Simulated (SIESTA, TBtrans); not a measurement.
# Green-function transport: 13 atomic layers of ZnSe(001), Se-terminated, between Fe(100) leads (relaxed at zero bias, lead layers held)

A study of how the conductance of 13 atomic layers of ZnSe(001), Se-terminated, between Fe(100) leads (relaxed at zero bias, lead layers held) changes with the level of theory. The current runs along the third cell vector; the first and last atoms are layers of the leads.

Program: SIESTA 5.4.2 and TBtrans 5.4.2. Level of theory: PBE, numerical atomic orbitals (DZP), PseudoDojo norm-conserving files converted to PSML; other levels are named step by step, in the first sound run; inputs show where later runs differ. Results are calculated unless marked as measured.

## 1. Starting point

The cell holds 47 atoms: 34 Fe, 7 Se and 6 Zn. Its edges and angles: a = 4.002 Å, b = 4.002 Å, c = 43.396 Å, α = 90.0°, β = 90.0°, γ = 90.0°. Regions: left electrode layer, 12 atoms (12 Fe); scattering region, 23 atoms (10 Fe, 7 Se and 6 Zn); right electrode layer, 12 atoms (12 Fe). The structure's axis is c.

## 2. Relaxation with the leads held

Contact distances set the coupling to the leads, so they are relaxed before any transport step; the lead layers are held so that they stay copies of the electrode cell.

Contents of RELAX.fdf:

```
SystemLabel RELAX
NumberOfAtoms 47
NumberOfSpecies 3
%block ChemicalSpeciesLabel
  1 26 Fe
  2 34 Se
  3 30 Zn
%endblock ChemicalSpeciesLabel
LatticeConstant 1.0 Ang
%block LatticeVectors
  4.002224 0.000000 0.000000
  0.000000 4.002224 0.000000
  0.000000 0.000000 43.395970
%endblock LatticeVectors
AtomicCoordinatesFormat Ang
%block AtomicCoordinatesAndAtomicSpecies
  0.000000 0.000000 0.707500 1
  2.001112 2.001112 0.707500 1
  2.001112 0.000000 2.122500 1
  0.000000 2.001112 2.122500 1
  0.000000 0.000000 3.537500 1
  2.001112 2.001112 3.537500 1
  2.001112 0.000000 4.952500 1
  0.000000 2.001112 4.952500 1
  0.000000 0.000000 6.367500 1
  2.001112 2.001112 6.367500 1
  2.001112 0.000000 7.782500 1
  0.000000 2.001112 7.782500 1
  0.000000 0.000000 9.197500 1
  2.001112 2.001112 9.197500 1
  2.001112 0.000000 10.612500 1
  0.000000 2.001112 10.612500 1
  0.000000 0.000000 12.272485 2
  2.001112 0.000000 13.725485 3
  2.001112 2.001112 15.178485 2
  0.000000 2.001112 16.631485 3
  0.000000 0.000000 18.084485 2
  2.001112 0.000000 19.537485 3
  2.001112 2.001112 20.990485 2
  0.000000 2.001112 22.443485 3
  0.000000 0.000000 23.896485 2
  2.001112 0.000000 25.349485 3
  2.001112 2.001112 26.802485 2
  0.000000 2.001112 28.255485 3
  0.000000 0.000000 29.708485 2
  2.001112 0.000000 31.368470 1
  0.000000 2.001112 31.368470 1
  0.000000 0.000000 32.783470 1
  2.001112 2.001112 32.783470 1
  2.001112 0.000000 34.198470 1
  0.000000 2.001112 34.198470 1
  0.000000 0.000000 35.613470 1
  2.001112 2.001112 35.613470 1
  2.001112 0.000000 37.028470 1
  0.000000 2.001112 37.028470 1
  0.000000 0.000000 38.443470 1
  2.001112 2.001112 38.443470 1
  2.001112 0.000000 39.858470 1
  0.000000 2.001112 39.858470 1
  0.000000 0.000000 41.273470 1
  2.001112 2.001112 41.273470 1
  2.001112 0.000000 42.688470 1
  0.000000 2.001112 42.688470 1
%endblock AtomicCoordinatesAndAtomicSpecies
%block DM.InitSpin
  1 2.50
  2 2.50
  3 2.50
  4 2.50
  5 2.50
  6 2.50
  7 2.50
  8 2.50
  9 2.50
  10 2.50
  11 2.50
  12 2.50
  13 2.50
  14 2.50
  15 2.50
  16 2.50
  30 2.50
  31 2.50
  32 2.50
  33 2.50
  34 2.50
  35 2.50
  36 2.50
  37 2.50
  38 2.50
  39 2.50
  40 2.50
  41 2.50
  42 2.50
  43 2.50
  44 2.50
  45 2.50
  46 2.50
  47 2.50
%endblock DM.InitSpin
XC.Functional GGA
XC.Authors PBE
PAO.BasisSize DZP
PAO.EnergyShift 0.01 Ry
PAO.SplitNorm 0.15
Mesh.Cutoff 200 Ry
ElectronicTemperature 1200 K
Spin polarized
MaxSCFIterations 100
SCF.MustConverge false
SCF.DM.Tolerance 0.001
SCF.H.Tolerance 0.01 eV
SCF.Mixer.Method Pulay
SCF.Mixer.Weight 0.1
SCF.Mixer.History 8
WriteMullikenPop 1
%block kgrid.MonkhorstPack
  3 0 0 0.0
  0 3 0 0.0
  0 0 1 0.0
%endblock kgrid.MonkhorstPack
MD.TypeOfRun Broyden
MD.Steps 14
MD.MaxForceTol 0.1 eV/Ang
MD.MaxDispl 0.15 Ang
Geometry.Must.Converge false
WriteForces true
WriteMDXmol true
%block Geometry.Constraints
  atom [1 -- 12]
  atom [36 -- 47]
%endblock Geometry.Constraints
```

Launch:

```sh
> OMP_NUM_THREADS=1 mpirun -n 4 siesta RELAX.fdf > relax.out
```

Log:

```text
[set-up: chosen lines alone; mixer, timer, moment and ruler lines and repeats of a warning are left out throughout]
                           *  WELCOME TO SIESTA  *
reinit: Reading from file RELAX.fdf
reinit: System Label: RELAX
Semicore shell(s) with  8 electrons included in the valence for Fe
Semicore shell(s) with 10 electrons included in the valence for Se
Semicore shell(s) with  8 electrons included in the valence for Zn
%block PAO.Basis                 # Define Basis set
# WARNING: This information might be incomplete!
Fe                    5                    # Species label, number of l-shells
 n=3   0   1                         # n, l, Nzeta
   2.379
   1.000
 n=4   0   2                         # n, l, Nzeta
   6.575      4.796
   1.000      1.000
 n=3   1   1                         # n, l, Nzeta
   2.635
   1.000
 n=4   1   1                         # n, l, Nzeta
   6.575
   1.000
 n=3   2   2                         # n, l, Nzeta
   4.098      2.575
   1.000      1.000
Se                    4                    # Species label, number of l-shells
 n=4   0   2                         # n, l, Nzeta
   4.566      3.195
   1.000      1.000
 n=4   1   2                         # n, l, Nzeta
   5.831      4.139
   1.000      1.000
 n=3   2   1                         # n, l, Nzeta
   2.360
   1.000
 n=4   2   1                         # n, l, Nzeta
   5.831
   1.000
Zn                    5                    # Species label, number of l-shells
 n=3   0   1                         # n, l, Nzeta
   2.063
   1.000
 n=4   0   2                         # n, l, Nzeta
   5.524      3.917
   1.000      1.000
 n=3   1   1                         # n, l, Nzeta
   2.281
   1.000
 n=4   1   1                         # n, l, Nzeta
   5.524
   1.000
 n=3   2   2                         # n, l, Nzeta
   3.525      2.132
   1.000      1.000
%endblock PAO.Basis
siesta: System type = bulk
initatomlists: Number of atoms, orbitals, and projectors:     47   886   846
redata: Spin configuration                          = collinear
redata: Mesh Cutoff                                 =   200.0000 Ry
redata: Max. number of SCF Iter                     =      100
Total number of electrons:   776.000000
siesta: k-grid: Number of k-points = 5
  [ 1 -- 12 ]
  [ 36 -- 47 ]
                        Begin Broyden opt. move =      0
Attempting to read DM from file... Failed...
InitMesh: MESH = 36 x 36 x 384 = 497664
InitMesh: Mesh cutoff (required, used) =   200.000   216.404 Ry
[...]
iscf     Eharris(eV)        E_KS(eV)     FreeEng(eV)     dDmax    Ef(eV) dHmax(eV)
   scf:    1  -101277.620937  -149220.289935  -149223.158382  0.655314 -1.090519**********
   scf:    2  6583809.700159  1943884.554803  1943884.359108226.311984 23.295401**********
   scf:    3  -241962.050694   -20249.499567   -20250.239681216.905822  4.028143**********
   scf:    4    64137.611224   -62620.537978   -62622.361766 20.400340  1.276261**********
   scf:    5  -199276.509507  -146852.504384  -146854.821175  0.747701 -0.051058**********
   scf:    6   -74654.907345  -152812.845720  -152814.898712  2.066543 -2.746062**********
   scf:    7  -135001.952708  -147587.642551  -147589.515280  0.500880 -2.928496**********
   scf:    8  -177616.050176  -167039.113424  -167040.962540  0.664308 -3.425248584.018589
   scf:    9  -173359.130148  -170842.112337  -170843.730405  0.296699 -3.382876357.610480
   scf:   10  -173135.506991  -172243.727602  -172245.211173  0.238988 -3.435365219.517877
   scf:   11  -173388.755033  -172982.340978  -172983.518388  0.113823 -3.460548 90.305687
   scf:   12  -172990.580153  -172988.090699  -172989.303235  0.048249 -3.510476 87.336874
[... 137 or more further cycles, with the geometry moves between them ...]
   scf:   11  -173132.333246  -173132.404067  -173133.516305  0.003488 -3.348283  0.835963
   scf:   12  -173132.410005  -173132.409500  -173133.522050  0.001248 -3.348193  0.689925
   scf:   13  -173132.419242  -173132.416482  -173133.528846  0.001190 -3.347951  0.180612
   scf:   14  -173132.413227  -173132.415446  -173133.527712  0.000417 -3.348126  0.327308
   scf:   15  -173132.417229  -173132.417091  -173133.529298  0.000496 -3.347884  0.055075
   scf:   16  -173132.417142  -173132.417182  -173133.529372  0.000172 -3.347844  0.059944
   scf:   17  -173132.417253  -173132.417235  -173133.529408  0.000049 -3.347821  0.041414
   scf:   18  -173132.417332  -173132.417296  -173133.529437  0.000143 -3.347737  0.015450
   scf:   19  -173132.417351  -173132.417333  -173133.529441  0.000142 -3.347708  0.017905
   scf:   20  -173132.417342  -173132.417342  -173133.529448  0.000085 -3.347690  0.010530
   scf:   21  -173132.417376  -173132.417362  -173133.529450  0.000033 -3.347699  0.010594
   scf:   22  -173132.417415  -173132.417390  -173133.529456  0.000101 -3.347658  0.005979
SCF Convergence by DM+H criterion
max |DM_out - DM_in|         :     0.0001014607
max |H_out - H_in|      (eV) :     0.0059785671
SCF cycle converged after 22 iterations
[...]
siesta: E_KS(eV) =          -173132.4174
[...]
Max    0.095946    constrained
[...]
[... cut ...]
[...]
outcoor: Relaxed atomic coordinates (Ang):
[...]
siesta: Final energy (eV):
siesta:  Band Struct. =  -28559.818279
siesta:       Kinetic =   83477.223451
siesta:       Hartree =  300703.120294
siesta:         Edftu =       0.000000
siesta:       Eso     =       0.000000
siesta:    Ext. field =       0.000000
siesta:         Exch. =  -23436.164349
siesta:         Corr. =   -1321.021093
siesta:     Bulk bias =       0.000000
siesta:   Exch.-corr. =  -24757.185442
siesta:  Ion-electron = -689521.854692
siesta:       Ion-ion =  156966.278999
siesta:       Ekinion =       0.000000
siesta: D3 dispersion =       0.000000
siesta:         Total = -173132.417390
siesta:         Fermi =      -3.347658
[...]
WARNING: BASIS_ENTHALPY and BASIS_HARRIS_ENTHALPY files are deprecated. They will be removed in future releases.
[...]
Job completed
Job completed
```

It took 35 min on 4 MPI ranks of Arm Neoverse V2, shared host; peak memory 1.3 GiB.

Relaxation path:

| step | energy less that of the first step (eV) |
| --- | --- |
| 1 | 0.0000 |
| 2 | -0.0247 |
| 3 | -0.0789 |
| 4 | -0.0809 |
| 5 | -0.0965 |
| 6 | -0.0999 |

The atoms that moved most (Å):

| atom | dx | dy | dz | length |
| --- | --- | --- | --- | --- |
| Zn18 | 0.000 | 0.000 | 0.073 | 0.073 |
| Zn28 | 0.000 | 0.000 | -0.070 | 0.070 |
| Fe31 | 0.000 | 0.000 | 0.067 | 0.067 |
| Fe15 | 0.000 | 0.000 | -0.057 | 0.057 |
| Fe32 | 0.000 | 0.000 | 0.046 | 0.046 |
| Fe33 | 0.000 | 0.000 | 0.039 | 0.039 |
| Fe13 | 0.000 | 0.000 | -0.033 | 0.033 |
| Fe16 | 0.000 | 0.000 | 0.026 | 0.026 |

This step gave:

- free energy: -173133.5295 eV
- Fermi energy: -3.348 eV
- orbitals: 886
- largest force component on a free atom: 0.09595 eV/Å
- geometry steps: 7

Mulliken moment by element, in μB:

| element | atoms | mean | spread (r.m.s.) | least | largest |
| --- | --- | --- | --- | --- | --- |
| Fe | 34 | 2.31 | 0.20 | 2.20 | 2.87 |
| Se | 7 | 0.02 | 0.02 | 0.00 | 0.05 |
| Zn | 6 | 0.01 | 0.02 | 0.00 | 0.04 |

The atoms farthest from the mean of their element:

| atom | x, y, z (Å) | Mulliken moment (μB) |
| --- | --- | --- |
| Fe30 | 2.00, 0.00, 31.35 | 2.87 |
| Fe16 | 0.00, 2.00, 10.64 | 2.86 |
| Fe31 | 0.00, 2.00, 31.44 | 2.82 |
| Fe15 | 2.00, 0.00, 10.56 | 2.82 |
| Fe8 | 0.00, 2.00, 4.95 | 2.20 |
| Fe38 | 2.00, 0.00, 37.03 | 2.20 |
| Fe37 | 2.00, 2.00, 35.61 | 2.21 |
| Fe7 | 2.00, 0.00, 4.95 | 2.21 |

The path lists 6 of the run's 7 geometries; the energy of the last one is missing from the table. From the first geometry to the last the energy changes by -0.109 eV.

## 3. The electrode

This step: PBE, numerical atomic orbitals (DZP), PseudoDojo norm-conserving files converted to PSML; periodic bulk run (SIESTA 5.4.2).

System of this step: principal layer of the lead. The cell holds 12 atoms: 12 Fe. Its edges and angles: a = 4.002 Å, b = 4.002 Å, c = 8.490 Å, α = 90.0°, β = 90.0°, γ = 90.0°. The structure's axis is c.

The half-infinite leads enter through self-energies, which come from the Hamiltonian of one bulk principal layer. This run also gives the lead's Fermi level, to which the junction is matched.

Contents of ELEC.fdf:

```
SystemLabel ELEC
NumberOfAtoms 12
NumberOfSpecies 3
%block ChemicalSpeciesLabel
  1 26 Fe
  2 34 Se
  3 30 Zn
%endblock ChemicalSpeciesLabel
LatticeConstant 1.0 Ang
%block LatticeVectors
  4.002224 0.000000 0.000000
  0.000000 4.002224 0.000000
  0.000000 0.000000 8.490000
%endblock LatticeVectors
AtomicCoordinatesFormat Ang
%block AtomicCoordinatesAndAtomicSpecies
  0.000000 0.000000 0.707500 1
  2.001112 2.001112 0.707500 1
  2.001112 0.000000 2.122500 1
  0.000000 2.001112 2.122500 1
  0.000000 0.000000 3.537500 1
  2.001112 2.001112 3.537500 1
  2.001112 0.000000 4.952500 1
  0.000000 2.001112 4.952500 1
  0.000000 0.000000 6.367500 1
  2.001112 2.001112 6.367500 1
  2.001112 0.000000 7.782500 1
  0.000000 2.001112 7.782500 1
%endblock AtomicCoordinatesAndAtomicSpecies
%block DM.InitSpin
  1 2.50
  2 2.50
  3 2.50
  4 2.50
  5 2.50
  6 2.50
  7 2.50
  8 2.50
  9 2.50
  10 2.50
  11 2.50
  12 2.50
%endblock DM.InitSpin
XC.Functional GGA
XC.Authors PBE
PAO.BasisSize DZP
PAO.EnergyShift 0.01 Ry
PAO.SplitNorm 0.15
Mesh.Cutoff 300 Ry
ElectronicTemperature 300 K
Spin polarized
MaxSCFIterations 200
SCF.MustConverge true
SCF.DM.Tolerance 0.0001
SCF.H.Tolerance 0.001 eV
SCF.Mixer.Method Pulay
SCF.Mixer.Weight 0.05
SCF.Mixer.History 10
WriteMullikenPop 1
%block kgrid.MonkhorstPack
  6 0 0 0.0
  0 6 0 0.0
  0 0 12 0.0
%endblock kgrid.MonkhorstPack
Diag.ParallelOverK true
TS.HS.Save true
TS.DE.Save true
```

Launch:

```sh
> OMP_NUM_THREADS=1 mpirun -n 4 siesta ELEC.fdf > periodic.lead.out
```

Log:

```text
[set-up: chosen lines alone; mixer, timer, moment and ruler lines and repeats of a warning are left out throughout]
                           *  WELCOME TO SIESTA  *
reinit: Reading from file ELEC.fdf
reinit: System Label: ELEC
Semicore shell(s) with  8 electrons included in the valence for Fe
Semicore shell(s) with 10 electrons included in the valence for Se
Semicore shell(s) with  8 electrons included in the valence for Zn
%block PAO.Basis                 # Define Basis set
# WARNING: This information might be incomplete!
Fe                    5                    # Species label, number of l-shells
 n=3   0   1                         # n, l, Nzeta
   2.379
   1.000
 n=4   0   2                         # n, l, Nzeta
   6.575      4.796
   1.000      1.000
 n=3   1   1                         # n, l, Nzeta
   2.635
   1.000
 n=4   1   1                         # n, l, Nzeta
   6.575
   1.000
 n=3   2   2                         # n, l, Nzeta
   4.098      2.575
   1.000      1.000
Se                    4                    # Species label, number of l-shells
 n=4   0   2                         # n, l, Nzeta
   4.566      3.195
   1.000      1.000
 n=4   1   2                         # n, l, Nzeta
   5.831      4.139
   1.000      1.000
 n=3   2   1                         # n, l, Nzeta
   2.360
   1.000
 n=4   2   1                         # n, l, Nzeta
   5.831
   1.000
Zn                    5                    # Species label, number of l-shells
 n=3   0   1                         # n, l, Nzeta
   2.063
   1.000
 n=4   0   2                         # n, l, Nzeta
   5.524      3.917
   1.000      1.000
 n=3   1   1                         # n, l, Nzeta
   2.281
   1.000
 n=4   1   1                         # n, l, Nzeta
   5.524
   1.000
 n=3   2   2                         # n, l, Nzeta
   3.525      2.132
   1.000      1.000
%endblock PAO.Basis
siesta: System type = bulk
initatomlists: Number of atoms, orbitals, and projectors:     12   228   216
redata: Spin configuration                          = collinear
redata: Mesh Cutoff                                 =   300.0000 Ry
redata: Max. number of SCF Iter                     =      200
Total number of electrons:   192.000000
siesta: k-grid: Number of k-points = 240
Attempting to read DM from file... Failed...
InitMesh: MESH = 48 x 48 x 90 = 207360
InitMesh: Mesh cutoff (required, used) =   300.000   310.579 Ry
[...]
iscf     Eharris(eV)        E_KS(eV)     FreeEng(eV)     dDmax    Ef(eV) dHmax(eV)
   scf:    1   -40762.544081   -40880.024378   -40880.044632  0.476483 -2.216763 11.382260
   scf:    2   -40898.019531   -40889.247232   -40889.270209  0.043754 -2.578233  9.795123
   scf:    3   -40921.510044   -40915.604597   -40915.634112  0.238028 -4.828814  0.719027
   scf:    4   -40915.301884   -40915.642905   -40915.673283  0.023553 -4.565821  0.839085
   scf:    5   -40916.151918   -40915.890375   -40915.919462  0.038022 -4.657958  0.258410
   scf:    6   -40915.930461   -40915.914715   -40915.943966  0.004598 -4.704179  0.086423
   scf:    7   -40915.912724   -40915.917021   -40915.946484  0.008987 -4.748558  0.094943
   scf:    8   -40915.920448   -40915.919675   -40915.948928  0.001899 -4.727437  0.006093
   scf:    9   -40915.919744   -40915.919717   -40915.948949  0.000374 -4.728398  0.003354
   scf:   10   -40915.919711   -40915.919714   -40915.948948  0.000023 -4.728473  0.003535
   scf:   11   -40915.919717   -40915.919715   -40915.948949  0.000012 -4.728468  0.003492
   scf:   12   -40915.919753   -40915.919735   -40915.948951  0.000126 -4.727093  0.000810
mix: Pulay -- inversion failed, > SVD [rank/size] 7 / 9
   scf:   13   -40915.919733   -40915.919734   -40915.948951  0.000009 -4.727110  0.000733
SCF Convergence by DM+H criterion
max |DM_out - DM_in|         :     0.0000090428
max |H_out - H_in|      (eV) :     0.0007326963
SCF cycle converged after 13 iterations
[...]
siesta: E_KS(eV) =           -40915.9197
[...]
Max    0.000000    constrained
[...]
siesta: Final energy (eV):
siesta:  Band Struct. =   -6998.887456
siesta:       Kinetic =   18810.430183
siesta:       Hartree =    9997.167216
siesta:         Edftu =       0.000000
siesta:       Eso     =       0.000000
siesta:    Ext. field =       0.000000
siesta:         Exch. =   -5493.551747
siesta:         Corr. =    -315.207046
siesta:     Bulk bias =       0.000000
siesta:   Exch.-corr. =   -5808.758793
siesta:  Ion-electron =  -39971.668689
siesta:       Ion-ion =  -23943.089651
siesta:       Ekinion =       0.000000
siesta: D3 dispersion =       0.000000
siesta:         Total =  -40915.919734
siesta:         Fermi =      -4.727110
[...]
WARNING: BASIS_ENTHALPY and BASIS_HARRIS_ENTHALPY files are deprecated. They will be removed in future releases.
[...]
Mulliken Atomic Populations:
Atom #   charge [q] valence [e]      Sz [e]  Species
     1     0.000000   16.000000    2.223468  Fe
     2     0.000000   16.000000    2.223468  Fe
     3     0.000000   16.000000    2.223468  Fe
     4    -0.000000   16.000000    2.223468  Fe
     5     0.000000   16.000000    2.223468  Fe
     6    -0.000000   16.000000    2.223468  Fe
     7     0.000000   16.000000    2.223468  Fe
     8    -0.000000   16.000000    2.223468  Fe
     9     0.000000   16.000000    2.223468  Fe
    10    -0.000000   16.000000    2.223468  Fe
    11    -0.000000   16.000000    2.223468  Fe
    12    -0.000000   16.000000    2.223468  Fe
-------------------------------------------
 Total    -0.000000               26.681613
[...]
Job completed
Job completed
```

It took 84 s on 4 MPI ranks; peak memory 0.96 GiB.

This step gave:

```
free energy                                    : -40915.9490 eV
Fermi energy                                   : -4.727 eV
orbitals                                       : 228
largest coupling past the next principal layer : 0 eV
```

Mulliken moment by atom:

| atom | Mulliken moment (μB) |
| --- | --- |
| Fe1 | 2.22 |
| Fe2 | 2.22 |
| Fe3 | 2.22 |
| Fe4 | 2.22 |
| Fe5 | 2.22 |
| Fe6 | 2.22 |
| Fe7 | 2.22 |
| Fe8 | 2.22 |
| Fe9 | 2.22 |
| Fe10 | 2.22 |
| Fe11 | 2.22 |
| Fe12 | 2.22 |

SIESTA lists orbital radii in bohr. The longest on the lead's atoms, 6.58 bohr, is 3.48 Å, so two such orbitals overlap up to 6.96 Å; the nearest atoms of layers two apart are 10.11 Å apart. The projectors of the pseudopotentials let the Hamiltonian reach a little farther than the overlap.

The open system couples each principal layer to its neighbours alone. The stored Hamiltonian has no element past the next layer.

(Part 1 of 4 ends here.)

[Logs are printed without paths, hosts, clocks, repeated set-up lines and the standing remarks that a program may print on its own settings, such as how far it seeks lower states.]

[Hosts, paths, dates, database ids (printed as entryN), source tags and the programs' standing remarks are cut or masked in the printed files.]

[The hand estimate by Mott's formula is printed only where it lies within 25 % of the full integral.]
